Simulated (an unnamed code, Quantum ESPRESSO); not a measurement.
# Band offsets of the CuI/InP(110) superlattice, 5 + 5 layers, a = 5.9 Å, part 6 of 8

Wanted: the band alignment of the CuI/InP(110) superlattice, 5 + 5 layers, a = 5.9 Å.

Quantum ESPRESSO 7.5; plane-wave DFT, LDA, GBRV ultrasoft pseudopotentials; cross-check by the unnamed code with PAW datasets.

So far. Step 6 (Macroscopic average of bulk CuI): In a crystal the running mean should be flat; that of average.x keeps a ripple of 0.33 eV. The line-up therefore uses an exact Fourier window on the same potential. Step 10 (Planar and running averages of bulk InP): In a crystal the running mean should be flat; that of average.x keeps a ripple of 0.26 eV. The line-up therefore uses an exact Fourier window on the same potential.

### Step 11. SCF with pw.x of the superlattice

The superlattice gives the step of the mean potential between the two crystals; (110) layers are neutral, so no field builds up.

System of this step: CuI/InP(110) superlattice, 5 + 5 layers, a = 5.9 Å. The cell holds 20 atoms: 5 Cu, 5 I, 5 In and 5 P. Cell: a = 5.900 Å, b = 4.172 Å, c = 20.860 Å, α = 90.0°, β = 90.0°, γ = 90.0°. Regions: CuI, 10 atoms (5 Cu and 5 I); InP, 10 atoms (5 In and 5 P). The structure's axis is c.

ab.in reads:

```
&control
  prefix = 'ab'
  outdir = './out'
  pseudo_dir = './pseudo'
  calculation = 'scf'
  tprnfor = .true.
/
&system
  ibrav = 0
  nat = 20
  ntyp = 4
  ecutwfc = 40
  ecutrho = 200
  occupations = 'smearing'
  smearing = 'fd'
  degauss = 0.002
/
&electrons
  conv_thr = 1e-07
  mixing_beta = 0.5
  electron_maxstep = 120
/
ATOMIC_SPECIES
  Cu  63.5460  cu_lda_v1.2.uspp.F.UPF
  I   126.9045  i_lda_v1.uspp.F.UPF
  In  114.8180  in_lda_v1.4.uspp.F.UPF
  P   30.9738  p_lda_v1.5.uspp.F.UPF
CELL_PARAMETERS angstrom
  5.90000000000000 0.00000000000000 0.00000000000000
  0.00000000000000 4.17193000900000 0.00000000000000
  0.00000000000000 0.00000000000000 20.85965004500000
ATOMIC_POSITIONS crystal
  Cu  0.000000000000 0.000000000000 0.000000000000
  I   0.250000000000 0.500000000000 0.000000000000
  Cu  0.500000000000 0.500000000000 0.100000000000
  I   0.750000000000 0.000000000000 0.100000000000
  Cu  0.000000000000 0.000000000000 0.200000000000
  I   0.250000000000 0.500000000000 0.200000000000
  Cu  0.500000000000 0.500000000000 0.300000000000
  I   0.750000000000 0.000000000000 0.300000000000
  Cu  0.000000000000 0.000000000000 0.400000000000
  I   0.250000000000 0.500000000000 0.400000000000
  In  0.500000000000 0.500000000000 0.500000000000
  P   0.750000000000 0.000000000000 0.500000000000
  In  0.000000000000 0.000000000000 0.600000000000
  P   0.250000000000 0.500000000000 0.600000000000
  In  0.500000000000 0.500000000000 0.700000000000
  P   0.750000000000 0.000000000000 0.700000000000
  In  0.000000000000 0.000000000000 0.800000000000
  P   0.250000000000 0.500000000000 0.800000000000
  In  0.500000000000 0.500000000000 0.900000000000
  P   0.750000000000 0.000000000000 0.900000000000
K_POINTS automatic
  6 8 1 0 0 0
```

Started as:

```sh
$ OMP_NUM_THREADS=1 mpirun -n 4 pw.x -nk 2 -in ab.in > ab.out
```

Log:

```text
[banner, memory and clock lines left out]
Program PWSCF v.7.5 starts

          URL

     Message from routine setup:
     using ibrav=0 with symmetry is DISCOURAGED, use correct ibrav instead

     bravais-lattice index     =            0
     lattice parameter (alat)  =      11.1494  a.u.
     unit-cell volume          =    3464.9155 (a.u.)^3
     number of atoms/cell      =           20
     number of atomic types    =            4
     number of electrons       =       220.00
     number of Kohn-Sham states=          132
     kinetic-energy cutoff     =      40.0000  Ry
     charge density cutoff     =     200.0000  Ry
     scf convergence threshold =      1.0E-07
     mixing beta               =       0.5000
     number of iterations used =            8  plain     mixing
     Exchange-correlation=  SLA  PZ   NOGX NOGC
                           (   1   1   0   0   0   0   0)

     celldm(1)=  11.149384  celldm(2)=   0.000000  celldm(3)=   0.000000
     celldm(4)=   0.000000  celldm(5)=   0.000000  celldm(6)=   0.000000

     crystal axes: (cart. coord. in units of alat)
               a(1) = (   1.000000   0.000000   0.000000 )
               a(2) = (   0.000000   0.707107   0.000000 )
               a(3) = (   0.000000   0.000000   3.535534 )

     reciprocal axes: (cart. coord. in units 2 pi/alat)
               b(1) = (  1.000000  0.000000  0.000000 )
               b(2) = (  0.000000  1.414214  0.000000 )
               b(3) = (  0.000000  0.000000  0.282843 )

     PseudoPot. # 1 for Cu read from file:
     ./pseudo/cu_lda_v1.2.uspp.F.UPF
     Pseudo is Ultrasoft + core correction, Zval = 19.0
     Generated by new atomic code, or converted to UPF format
     Using radial grid of  867 points,  6 beta functions with:
                l(1) =   0
                l(2) =   0
                l(3) =   1
                l(4) =   1
                l(5) =   2
                l(6) =   2
     Q(r) pseudized with  8 coefficients,  rinner =    1.150   1.150   1.150
                                                       1.150   1.150

     PseudoPot. # 2 for I  read from file:
     ./pseudo/i_lda_v1.uspp.F.UPF
     Pseudo is Ultrasoft + core correction, Zval =  7.0
     Generated by new atomic code, or converted to UPF format
     Using radial grid of  893 points,  6 beta functions with:
                l(1) =   0
                l(2) =   0
                l(3) =   1
                l(4) =   1
                l(5) =   2
                l(6) =   2
     Q(r) pseudized with  8 coefficients,  rinner =    1.500   1.500   1.500
                                                       1.500   1.500

     PseudoPot. # 3 for In read from file:
     ./pseudo/in_lda_v1.4.uspp.F.UPF
     Pseudo is Ultrasoft + core correction, Zval = 13.0
     Generated by new atomic code, or converted to UPF format
     Using radial grid of  889 points,  6 beta functions with:
                l(1) =   0
                l(2) =   0
                l(3) =   1
                l(4) =   1
                l(5) =   2
                l(6) =   2
     Q(r) pseudized with  6 coefficients,  rinner =    1.400   1.400   1.400
                                                       1.400   1.400

     PseudoPot. # 4 for P  read from file:
     ./pseudo/p_lda_v1.5.uspp.F.UPF
     Pseudo is Ultrasoft + core correction, Zval =  5.0
     Generated by new atomic code, or converted to UPF format
     Using radial grid of  903 points,  6 beta functions with:
                l(1) =   0
                l(2) =   0
                l(3) =   1
                l(4) =   1
                l(5) =   2
                l(6) =   2
     Q(r) pseudized with  8 coefficients,  rinner =    1.300   1.300   1.300
                                                       1.300   1.300

     atomic species   valence    mass     pseudopotential
     Cu               19.00    63.54600     Cu( 1.00)
     I                 7.00   126.90450     I ( 1.00)
     In               13.00   114.81800     In( 1.00)
     P                 5.00    30.97380     P ( 1.00)

      2 Sym. Ops. (no inversion) found

   Cartesian axes

     site n.     atom                  positions (alat units)
         1        Cu     tau(   1) = (   0.0000000   0.0000000   0.0000000  )
         2        I      tau(   2) = (   0.2500000   0.3535534   0.0000000  )
         3        Cu     tau(   3) = (   0.5000000   0.3535534   0.3535534  )
         4        I      tau(   4) = (   0.7500000   0.0000000   0.3535534  )
         5        Cu     tau(   5) = (   0.0000000   0.0000000   0.7071068  )
         6        I      tau(   6) = (   0.2500000   0.3535534   0.7071068  )
         7        Cu     tau(   7) = (   0.5000000   0.3535534   1.0606602  )
         8        I      tau(   8) = (   0.7500000   0.0000000   1.0606602  )
         9        Cu     tau(   9) = (   0.0000000   0.0000000   1.4142136  )
        10        I      tau(  10) = (   0.2500000   0.3535534   1.4142136  )
        11        In     tau(  11) = (   0.5000000   0.3535534   1.7677670  )
        12        P      tau(  12) = (   0.7500000   0.0000000   1.7677670  )
        13        In     tau(  13) = (   0.0000000   0.0000000   2.1213203  )
        14        P      tau(  14) = (   0.2500000   0.3535534   2.1213203  )
        15        In     tau(  15) = (   0.5000000   0.3535534   2.4748737  )
        16        P      tau(  16) = (   0.7500000   0.0000000   2.4748737  )
        17        In     tau(  17) = (   0.0000000   0.0000000   2.8284271  )
        18        P      tau(  18) = (   0.2500000   0.3535534   2.8284271  )
        19        In     tau(  19) = (   0.5000000   0.3535534   3.1819805  )
        20        P      tau(  20) = (   0.7500000   0.0000000   3.1819805  )

     number of k points=    20  Fermi-Dirac smearing, width (Ry)=  0.0020
                       cart. coord. in units 2pi/alat
        k(    1) = (   0.0000000   0.0000000   0.0000000), wk =   0.0416667
        k(    2) = (   0.0000000   0.1767767   0.0000000), wk =   0.0833333
        k(    3) = (   0.0000000   0.3535534   0.0000000), wk =   0.0833333
        k(    4) = (   0.0000000   0.5303301   0.0000000), wk =   0.0833333
        k(    5) = (   0.0000000  -0.7071068   0.0000000), wk =   0.0416667
        k(    6) = (   0.1666667   0.0000000   0.0000000), wk =   0.0833333
        k(    7) = (   0.1666667   0.1767767   0.0000000), wk =   0.1666667
        k(    8) = (   0.1666667   0.3535534   0.0000000), wk =   0.1666667
        k(    9) = (   0.1666667   0.5303301   0.0000000), wk =   0.1666667
        k(   10) = (   0.1666667  -0.7071068   0.0000000), wk =   0.0833333
[...]
4.4818   4.5948   4.5950   4.6922   4.7011   4.7207   4.7249   4.8223
     4.9700   5.1215   5.2528   5.5907   5.5949   5.6280   5.6570   5.7158
     5.7285   5.7300   5.7615   5.7631   5.7910   5.8006   5.8577   5.8687
     5.9037   5.9548   6.0458   6.1272   6.3188   6.4086   8.4337   8.5718
     8.7818   8.9097   9.3189   9.4382   9.4976   9.6320   9.7159   9.7610
     9.9637  10.1953  10.5826  10.9451  11.0633  11.2905  11.6359  11.6614
    11.7698  11.8394  11.8687  11.8997

          k =-0.5000 0.1768 0.0000 ( 14776 PWs)   bands (ev):

  -104.3505-104.3503-104.2723-104.0246-104.0246 -62.2316 -62.2314 -62.2263
   -62.2262 -62.2172 -62.2170 -62.1513 -62.1455 -62.1438 -61.9228 -61.9228
   -61.9205 -61.9205 -61.8346 -61.8346  -8.3150  -8.3128  -7.4950  -7.4940
    -7.4362  -7.4359  -7.3370  -7.3367  -7.3020  -7.3018  -7.2797  -7.2511
    -7.1825  -7.1557  -7.1222  -7.1168  -7.0634  -7.0416  -7.0363  -7.0050
    -7.0019  -6.9926  -6.9746  -6.9461  -6.9305  -6.9198  -6.9000  -6.8906
    -6.8859  -6.8842  -3.3058  -3.2205  -2.9349  -2.8547  -2.6297   0.5562
     0.6377   0.9691   1.1444   1.4092   1.6247   1.6794   2.0346   2.3647
     2.3658   2.4448   2.5088   2.5214   2.6208   2.6755   2.6937   2.6973
     2.9156   3.6653   3.7289   4.3403   4.3953   4.3994   4.4341   4.4373
     4.4573   4.5450   4.6003   4.6072   4.6451   4.6856   4.7079   4.8169
     4.8235   5.0131   5.0684   5.1173   5.1857   5.2441   5.3160   5.3817
     5.4381   5.4597   5.4747   5.6409   5.7034   5.7882   5.8279   5.8435
     5.9015   6.0431   6.0514   6.0983   6.4145   6.4692   9.0161   9.0887
     9.3199   9.3666   9.4692   9.8279   9.9210   9.9376  10.1193  10.1350
    10.3131  10.4521  10.8725  11.1141  11.1906  11.2929  11.4034  11.5044
    11.6345  11.6890  11.9826  12.0212

          k =-0.5000 0.3536 0.0000 ( 14824 PWs)   bands (ev):

  -104.3505-104.3503-104.2723-104.0246-104.0246 -62.2316 -62.2314 -62.2263
   -62.2262 -62.2173 -62.2171 -62.1514 -62.1455 -62.1438 -61.9229 -61.9229
   -61.9205 -61.9205 -61.8346 -61.8346  -8.2777  -8.2759  -7.4933  -7.4926
    -7.4552  -7.4545  -7.3261  -7.3256  -7.3118  -7.3112  -7.1960  -7.1892
    -7.1627  -7.1546  -7.1151  -7.0494  -7.0383  -7.0315  -7.0242  -7.0061
    -7.0030  -6.9958  -6.9693  -6.9495  -6.9041  -6.8973  -6.8921  -6.8826
    -6.8725  -6.8615  -3.0582  -2.9645  -2.6933  -2.5997  -2.3793   0.6814
     0.7014   1.1104   1.1659   1.1690   1.3299   1.4939   1.8570   1.9744
     2.1327   2.1797   2.3062   2.3566   2.3862   2.6257   2.6279   2.6798
     2.7058   3.2392   3.3932   4.2020   4.2676   4.3492   4.3536   4.3655
     4.3982   4.4108   4.4381   4.4442   4.5004   4.5959   4.6379   4.6749
     4.7183   4.7241   4.7833   4.8230   4.8964   4.9520   5.0082   5.0394
     5.0818   5.1630   5.3564   5.5358   5.6299   5.6466   5.6696   5.7288
     5.8490   5.9251   5.9654   6.0828   6.3622   6.4689   9.0714   9.5138
     9.5797   9.8615   9.8649   9.9515  10.1208  10.1666  10.2253  10.3374
    11.2053  11.2693  11.3197  11.3683  11.4656  11.4797  11.5522  11.7149
    11.8583  11.9308  12.1623  12.2117

          k =-0.5000 0.5303 0.0000 ( 14820 PWs)   bands (ev):

  -104.3505-104.3503-104.2723-104.0246-104.0246 -62.2316 -62.2314 -62.2263
   -62.2262 -62.2174 -62.2172 -62.1514 -62.1455 -62.1438 -61.9230 -61.9230
   -61.9205 -61.9205 -61.8346 -61.8346  -8.2409  -8.2394  -7.4984  -7.4981
    -7.4677  -7.4664  -7.3282  -7.3280  -7.3095  -7.3075  -7.2038  -7.1560
    -7.1159  -7.1059  -7.0694  -7.0360  -7.0287  -7.0153  -7.0142  -7.0048
    -6.9832  -6.9610  -6.9481  -6.9477  -6.9127  -6.8991  -6.8822  -6.8779
    -6.8163  -6.8007  -2.7588  -2.6511  -2.4037  -2.2771  -2.0656   0.6169
     0.6792   0.8155   0.8927   1.0224   1.1021   1.2399   1.6136   1.6474
     1.6702   1.8856   1.9745   2.2443   2.3375   2.5284   2.6578   2.6745
     2.6765   3.0437   3.0469   3.9748   3.9781   4.3322   4.3453   4.3640
     4.3774   4.3976   4.4291   4.4502   4.4922   4.4963   4.5759   4.6154
     4.6362   4.6905   4.7163   4.7323   4.7640   4.7763   4.8490   4.8973
     5.0814   5.1292   5.1981   5.2771   5.3621   5.3629   5.5830   5.7104
     5.7568   5.7859   5.9694   5.9916   6.1781   6.4629   8.5432   8.9357
     9.5121   9.7644   9.8214   9.8680  10.4298  10.5421  10.5994  10.6588
    11.3448  11.4097  11.4475  11.4811  11.5121  11.5419  11.6204  11.6930
    11.8113  11.8788  11.9541  12.1044

          k =-0.5000-0.7071 0.0000 ( 14808 PWs)   bands (ev):

  -104.3505-104.3503-104.2723-104.0246-104.0246 -62.2316 -62.2314 -62.2263
   -62.2262 -62.2174 -62.2172 -62.1515 -62.1455 -62.1438 -61.9230 -61.9230
   -61.9205 -61.9205 -61.8346 -61.8346  -8.2258  -8.2243  -7.5035  -7.5033
    -7.4701  -7.4686  -7.3318  -7.3315  -7.3061  -7.3039  -7.2109  -7.1570
    -7.1159  -7.0686  -7.0306  -7.0293  -7.0267  -7.0197  -7.0135  -7.0025
    -6.9782  -6.9564  -6.9452  -6.9164  -6.9098  -6.9010  -6.8775  -6.8751
    -6.7895  -6.7732  -2.6114  -2.4948  -2.2623  -2.1098  -1.9042   0.4887
     0.5714   0.6447   0.7775   0.8652   1.0078   1.1174   1.3722   1.4202
     1.4928   1.9309   1.9474   2.1642   2.4269   2.4823   2.6413   2.6496
     2.7153   2.9541   3.0010   4.0381   4.1423   4.2006   4.3664   4.3895
     4.3910   4.4005   4.4236   4.4247   4.4576   4.4666   4.4731   4.5560
     4.5696   4.6666   4.7156   4.7181   4.7572   4.7693   4.7893   4.8281
     4.8714   5.0862   5.2124   5.2326   5.2424   5.5133   5.5719   5.6096
     5.6160   5.6656   5.8932   5.9045   6.2254   6.4795   8.2581   8.6677
     9.4927   9.6917   9.8072   9.8965  10.7292  10.8845  10.8979  11.0170
    11.1224  11.2137  11.2477  11.2501  11.3478  11.3582  11.3733  11.6070
    11.6755  11.7527  11.9292  12.0606

     the Fermi energy is     7.3078 ev

!    total energy              =   -3084.67068824 Ry
     estimated scf accuracy    <       0.00000004 Ry
     smearing contrib. (-TS)   =      -0.00000015 Ry
     internal energy E=F+TS    =   -3084.67068809 Ry

     The total energy is F=E-TS. E is the sum of the following terms:
     one-electron contribution =   -2718.78979299 Ry
     hartree contribution      =    1466.13080672 Ry
     xc contribution           =    -644.62882070 Ry
     ewald contribution        =   -1187.38288112 Ry

     convergence has been achieved in  36 iterations

     Forces acting on atoms (cartesian axes, Ry/au):

     atom    1 type  1   force =    -0.03384715    0.00000000   -0.04244543
     atom    2 type  2   force =    -0.05637206    0.00000000    0.08430245
     atom    3 type  1   force =     0.00271203    0.00000000    0.00142840
     atom    4 type  2   force =     0.00325885    0.00000000    0.00042472
     atom    5 type  1   force =    -0.00182251    0.00000000    0.00019441
     atom    6 type  2   force =    -0.00016526    0.00000000   -0.00002384
     atom    7 type  1   force =     0.00262096    0.00000000   -0.00121977
     atom    8 type  2   force =     0.00325977    0.00000000   -0.00046011
     atom    9 type  1   force =    -0.03393257    0.00000000    0.04228979
     atom   10 type  2   force =    -0.05637549    0.00000000   -0.08431661
     atom   11 type  3   force =     0.07845860    0.00000000    0.10142888
     atom   12 type  4   force =     0.01868243    0.00000000   -0.04663106
     atom   13 type  3   force =    -0.00743608    0.00000000   -0.00018513
     atom   14 type  4   force =    -0.00762478    0.00000000   -0.00399025
     atom   15 type  3   force =     0.00669886    0.00000000    0.00002869
     atom   16 type  4   force =    -0.00016995    0.00000000   -0.00001378
     atom   17 type  3   force =    -0.00744828    0.00000000    0.00015276
     atom   18 type  4   force =    -0.00762565    0.00000000    0.00397343
     atom   19 type  3   force =     0.07844988    0.00000000   -0.10155957
     atom   20 type  4   force =     0.01867839    0.00000000    0.04662203

     Total force =     0.254488     Total SCF correction =     0.000798

     XML data file, charge density, pseudopotentials, collected wavefunctions

```

Hardware: 4 MPI ranks of Arm Neoverse V2, shared host.

Numbers from this step:

```
free energy  : -41969.0828 eV
Fermi energy : 7.308 eV
```

The run needed 36 iterations to bring the estimated error under 1e-07 Ry; the largest force on any atom, held or free, is 3.30 eV/Å.

### Step 12. Potential by pp.x of the superlattice

ab.pot.in reads:

```
&inputpp
  prefix = 'ab'
  outdir = './out'
  filplot = 'ab.pot.dat'
  plot_num = 11
/
```

Started as:

```sh
$ OMP_NUM_THREADS=1 mpirun -n 4 pp.x -in ab.pot.in > ab.pot.out
```

Log:

```text
[banner, memory and clock lines left out]
Program POST-PROC v.7.5 starts

          URL

     ./out/ab.save/

     IMPORTANT: XC functional enforced from input :
     Exchange-correlation= PZ
                           (   1   1   0   0   0   0   0)
     Any further DFT definition will be discarded
     Please, verify this is what you really want

     Check: negative core charge=   -0.000002

     Calling punch_plot, plot_num =  11
     Writing data to file  ab.pot.dat
     Message from routine chdens:
     namelist plot not found or invalid, exiting
```

Electrostatic potential energy in the ca plane at fractional y = 0.000, with atoms of Cu and I and P and In within 0.2 Å of it. With pseudopotentials it is smooth inside the atoms' cores, unlike the true potential.

Ten even steps from '0' (-99 eV) to '9' (4 eV), each cell a mean:
```
04899889985016899899982027999999853247999999
67987557898668986568987679998789875568987789
99974113799999963115899999974358998889863368
99962001699999850003799999961027999999830048
99973002699999861004899999962147999999851158
99986335899999985346899999986679999999976689
99998888999999998889999999999999999999999999
99999999999999999999999999999999999999999999
99999999999999999999999999999999999999999999
99999999999999999999999999999999999999999999
99999999999999999999999999999999999999999999
99999999999999999999999999999999999999999999
99999999999999999999999999999999999999999999
88999999999889999999998889999999976678999999
25899999996237999999984248999999854357999999
02799999983004899999971017999999742246999999
```
Columns run along c (16.0 Å, from fractional 0.00 to 0.77 of the cell; values clipped at the 3rd and 97th percentile), rows up along a (5.9 Å). Atoms in or near the plane, at fractional coordinates: Cu at (0.00, 0.00), I at (0.10, 0.75), Cu at (0.20, 0.00), I at (0.30, 0.75), Cu at (0.40, 0.00), P at (0.50, 0.75), In at (0.60, 0.00), P at (0.70, 0.75).

### Step 13. Planar and running averages of the superlattice

ab.avg.in reads:

```
1
ab.pot.dat
1.0
200
3
7.8838051281
```

Started as:

```sh
$ OMP_NUM_THREADS=1 average.x < ab.avg.in > ab.avg.out
```

Log:

```text
[banner, memory and clock lines left out]
Program AVERAGE v.7.5 starts

          URL

     Reading header from file  ab.pot.dat
     Reading data from file  ab.pot.dat
     Output written to file avg.dat

[...]
```

This step gave:

```
average.x's running mean in the CuI layers, on the run's own zero                  : 1.308 eV
slope of the running mean in the CuI layers                                        : -4.86e-4 eV/Å
mean potential by an exact Fourier window in the CuI layers, on the run's own zero : 1.308 eV
average.x's running mean in the InP layers, on the run's own zero                  : 2.851 eV
slope of the running mean in the InP layers                                        : -1.15e-4 eV/Å
mean potential by an exact Fourier window in the InP layers, on the run's own zero : 2.851 eV
```

The potential energy, running mean oscillates, so the rows of the table below give means over windows of 2.09 Å about each position, cut where the curve ends. Its maxima inside the range that stand out by 2 % of the span (Å: eV): 2.1: -5.83, 4.2: -5.81, 6.3: -5.83, 8.8: -5.33, 10.8: -4.54, 12.5: -4.32, 14.6: -4.33, 16.7: -4.32, 18.4: -4.54, 20.4: -5.33. Its minima: 1.0: -6.13, 3.1: -6.15, 5.2: -6.16, 7.3: -6.13, 9.3: -5.39, 11.4: -4.62, 13.6: -4.58, 15.6: -4.58, 17.7: -4.62, 19.9: -5.38.

Electrostatic potential energy of an electron; zero at the Fermi level; window 4.1719 Å. Potential energy, running mean against z; means over each step:

```csv
z (Å),"potential energy, running mean (eV)"
1.04,-5.94
3.13,-6.00
5.22,-6.00
7.31,-5.93
9.40,-5.23
11.49,-4.52
13.58,-4.46
15.67,-4.46
17.77,-4.53
19.85,-5.23
```

(Part 6 of 8 ends here.)

[Logs are printed without paths, hosts, clocks, repeated set-up lines and the standing remarks that a program may print on its own settings, such as how far it seeks lower states.]

[Hosts, paths, dates, database ids (printed as entryN), source tags and the programs' standing remarks are cut or masked in the printed files.]

[Maps of the electrostatic potential energy from the unnamed code leave out the sawtooth potential of an applied field or a dipole correction, so their vacuum need not be flat; planar profiles and work functions include it.]
